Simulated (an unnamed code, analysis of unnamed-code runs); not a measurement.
Computed results, one entry a study.

**Core levels around Ni_Li in LiCl (Fm-3m)**

The cell holds 64 atoms: 31 Li, 32 Cl and 1 Ni. Cell: a = 10.296 Å, b = 10.296 Å, c = 10.296 Å, α = 90.0°, β = 90.0°, γ = 90.0°. It derives from LiCl (space group Fm-3m). Nearest the centre at fractional (0.500, 0.500, 0.500): Ni57 at 0.00 Å, Cl46 at 2.44 Å, Cl53 at 2.44 Å, Cl31 at 2.44 Å, Cl63 at 2.45 Å, Cl61 at 2.45 Å, Cl62 at 2.45 Å, Li34 at 3.71 Å. The cell carries charge +2.

* method: plane-wave PAW DFT, PBE+U; single point of a charged defect supercell with a full core hole on one atom (and 1 further level or step)
* program: the unnamed code and analysis of the unnamed code runs 0.2.0
* settings of one run: cutoff 420 eV, 1×1×1 k-mesh, smearing width 0.01 eV, host energy dense -643.917 eV/atom, host miss at planned k 0.00617407 eV/atom, planned k 1x1x1 Gamma-centred, hole atom 6, distance 7.714 Å, cell from the host's, relaxed in a run of its own, Hubbard terms Ni d U_eff 4 eV
* cost: 6 runs, 8.1 min in all on 4 threads of Arm Neoverse V1, shared host (the runs of this entry)
* notes: The cell carries charge +2 in a uniform background. The run is spin-polarised, with a total moment of 2.00 μB a cell (absolute 2.19). One k-point samples the zone, so gaps and level spacings can miss the band edges. The program’s warnings: stability check not made.
* shift of Cl 2p on Cl46, 2.4 Å from the centre: +0.26 eV
* shift of Cl 2p on Cl38, 5.7 Å from the centre: +0.07 eV
* shift of Cl 2p on Cl8, 4.4 Å from the centre: -0.03 eV

The largest shift is +0.26 eV, on Cl46: the images of the charged defect can move it by tenths of an eV, so its size isn't settled. Total-energy differences hold the final-state screening. The far atom is only some ångströms off, so it stands for the bulk roughly; holes see their images.

[Hosts, paths, dates, database ids (printed as entryN), source tags and the programs' standing remarks are cut or masked in the printed files.]
